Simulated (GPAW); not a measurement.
# 2H-TaS2 monolayer: work function by functional and basis, part 2 of 2

How far do functional and basis move the work function of 2H-TaS2 monolayer?

GPAW 26.7.0; GPAW, PAW setups; layer in a repeated cell with vacuum, relaxation of atoms and in-plane cell (the session's first sound run).

So far, upper work function (eV): step 3 (plane waves, PBE) 5.95; step 5 (OptPBE vdW: xc = "optPBE-vdW", GPAW, PAW setups, GPAW) 6.16; step 6 (self-consistent run: xc = "RPBE") 5.85; step 7 (self-consistent run: xc = "revPBE") 5.85; step 8 (self-consistent run: xc = "vdW-DF2", GPAW, PAW setups, GPAW) 6.26.

## Step 9: Real-space grid: mode = "fd" (continued)

Level of this step: GPAW, PAW setups; slab in vacuum (GPAW).

Electrostatic potential energy of an electron (without an applied field's), less the Fermi level, planar mean against z:

z (Å), electrostatic potential energy of an electron (without an applied field's), less the Fermi level, planar mean (eV) and a bar from the least value:
```
        0        5.9 ##############################
        1        5.9 ##############################
        2        5.9 ##############################
        3        5.9 ##############################
        4        5.9 ##############################
        5        5.9 ##############################
        6        4.0 ###########################
        7      -16.2 
        8       -9.6 #########
        9      -12.7 #####
       10      -15.2 #
       11        3.0 ##########################
       12        5.8 ##############################
       13        5.9 ##############################
       14        5.9 ##############################
       15        5.9 ##############################
       16        5.9 ##############################
       17        5.9 ##############################
```

The upper face's work function is 5.948 eV, against 5.948 eV in the first plane-wave PBE run at this geometry.

## Step 10: Atomic orbitals: mode = "lcao"

Atom-centred orbitals end a few angstrom from the surface, which tests how much the density's tail matters.

run.py

```python
import json
import numpy as np
from ase import Atoms
from gpaw import GPAW

slab = Atoms(
    ['S', 'Ta', 'S'],
    positions=[
        [-0.00000, 1.92981, 7.00000],
        [0.00000, 0.00000, 8.56420],
        [-0.00000, 1.92981, 10.12840]],
    cell=[[3.34252, 0.0, 0.0], [-1.67126, 2.89471, 0.0], [0.0, 0.0, 17.1284]],
    pbc=[True, True, False])

slab.calc = GPAW(mode='lcao', basis='dzp', h=0.18, xc='PBE', kpts={'size': (9, 9, 1), 'gamma': True},
                 occupations={'name': 'fermi-dirac', 'width': 0.05}, nbands='120%',
                 convergence={'density': 1e-05}, maxiter=200,
                 poissonsolver={'dipolelayer': 'xy'},
                 symmetry={'tolerance': 1e-3}, txt='slab.txt')
result = {}
energy = slab.get_potential_energy()
fermi = slab.calc.get_fermi_level()
v = slab.calc.get_electrostatic_potential().mean((0, 1)) - fermi
n = slab.calc.get_pseudo_density().mean((0, 1))
L = slab.cell[2, 2]
z = np.arange(len(v)) * L / len(v)
low, high = slab.positions[:, 2].min(), slab.positions[:, 2].max()
below, above = np.interp([low - 4.8, high + 4.8], z, v)
slopes = [np.interp(x, z, np.gradient(v, z)) for x in (low - 4.8, high + 4.8)]
eps = np.array([[slab.calc.get_eigenvalues(k, s) for k in range(len(slab.calc.get_ibz_k_points()))]
                for s in range(slab.calc.get_number_of_spins())]) - fermi
top, bottom = eps[eps < 0].max(), eps[eps > 0].min()
dipole = slab.get_dipole_moment()[2]
print(f'energy {energy:.4f} eV, Fermi level {fermi:.4f} eV, dipole {dipole:.5f} e A')
print(f'potential 4.8 A off the faces, from the Fermi level: lower {below:.4f} eV, upper {above:.4f} eV')
print(f'slope of the potential there: lower {slopes[0]:.5f}, upper {slopes[1]:.5f} eV/A')
print(f'nearest levels on the mesh: {top:.4f} and {bottom:.4f} eV')
print('magnetic moment', round(slab.get_magnetic_moment(), 3))
result.update(energy=energy, fermi=fermi, dipole=dipole, below=below, above=above, slopes=slopes, edges=[top, bottom],
              z=z.tolist(), v=v.tolist(), n=n.tolist(), positions=slab.positions.tolist(),
              forces=slab.get_forces(apply_constraint=False).tolist(), moments=slab.get_magnetic_moments().tolist())
json.dump(result, open('result.json', 'w'))
```

The run is started by

```
OMP_NUM_THREADS=1 OPENBLAS_NUM_THREADS=1 python run.py
```

Output:

```text
energy -20.4028 eV, Fermi level -5.9724 eV, dipole -0.00000 e A
potential 4.8 A off the faces, from the Fermi level: lower 5.9724 eV, upper 5.9724 eV
slope of the potential there: lower -0.00000, upper 0.00000 eV/A
nearest levels on the mesh: -0.0520 and 0.0204 eV
magnetic moment 0.0
```

Elapsed: 43 s, on 1 thread of INTEL XEON PLATINUM 8581C at 2.10GHz (Emerald Rapids), shared host; peak memory 0.24 GiB.

This step gave:

```yaml
levels_nearest_the_fermi_level_on_the_mesh: -0.05196, 0.02039 eV from the Fermi level
upper_work_function: 5.972 eV
lower_work_function: 5.972 eV
```

The electrostatic potential energy of an electron (without an applied field's), less the Fermi level, planar mean by z:

z (Å), electrostatic potential energy of an electron (without an applied field's), less the Fermi level, planar mean (eV) and a bar from the least value:
```
        0        6.0 ##############################
        1        6.0 ##############################
        2        6.0 ##############################
        3        6.0 ##############################
        4        6.0 ##############################
        5        5.9 ##############################
        6        4.0 ###########################
        7      -16.3 
        8       -9.7 #########
        9      -12.8 #####
       10      -15.2 #
       11        3.0 ##########################
       12        5.9 ##############################
       13        6.0 ##############################
       14        6.0 ##############################
       15        6.0 ##############################
       16        6.0 ##############################
       17        6.0 ##############################
```

The upper face's work function is 5.972 eV, against 5.948 eV in the first plane-wave PBE run at this geometry.

## Step 11: The ladder

Times are for 1 thread of INTEL XEON PLATINUM 8581C at 2.10GHz (Emerald Rapids), shared host. Results by setting:

```csv
no.,run,upper work function (eV),time,memory (GiB)
1,pw,5.948,9.2 s,0.17
2,LDA,6.198,9.6 s,0.17
3,optPBE vdW,6.155,17 s,0.28
4,RPBE,5.852,10 s,0.17
5,revPBE,5.852,9.7 s,0.17
6,vdW DF2,6.258,19 s,0.28
7,fd,5.948,34 s,0.33
8,lcao,5.972,43 s,0.24
```

## Step 12: Side by side

Results and costs are gathered.

This step: comparison of work functions, dipole and cost (GPAW 26.7.0).

Ladder, by row:

```csv
step,code,"work function, upper (eV)","work function, lower (eV)",dipole (e Å),wall time (s),peak memory (GiB),threads
pw,GPAW,5.948,5.948,-1.06e-5,9.15,0.17,1
LDA,GPAW,6.198,6.198,-1.06e-5,9.63,0.17,1
optPBE-vdW,GPAW,6.155,6.155,-1.07e-5,17.1,0.28,1
RPBE,GPAW,5.852,5.852,-1.07e-5,10.08,0.17,1
revPBE,GPAW,5.852,5.852,-1.07e-5,9.68,0.17,1
vdW-DF2,GPAW,6.258,6.258,-1.08e-5,18.89,0.28,1
fd,GPAW,5.948,5.948,-2.17e-6,33.72,0.33,1
lcao,GPAW,5.972,5.972,-2.17e-6,43.14,0.24,1
```

## Step 13: Outcome

```yaml
work_function_both_faces: 5.95 eV
dipole_along_the_normal: -1.1e-5 e Å, near the numerical noise
```

What this shows: With plane waves and PBE the work function is 5.95 eV on the upper face and 5.95 eV on the lower. Over the sound runs of the table the upper face's work function spans 5.852 (revPBE) to 6.258 eV (vdW-DF2). The cell holds an odd number of electrons, so without spin polarisation it must come out metallic and without a moment, whatever its true state. The layer's cell and atoms come from the relaxation; spin-orbit coupling and temperature are left out.

[Logs are printed without paths, hosts, clocks, repeated set-up lines and the standing remarks that a program may print on its own settings, such as how far it seeks lower states.]

[Hosts, paths, dates, database ids (printed as entryN), source tags and the programs' standing remarks are cut or masked in the printed files.]
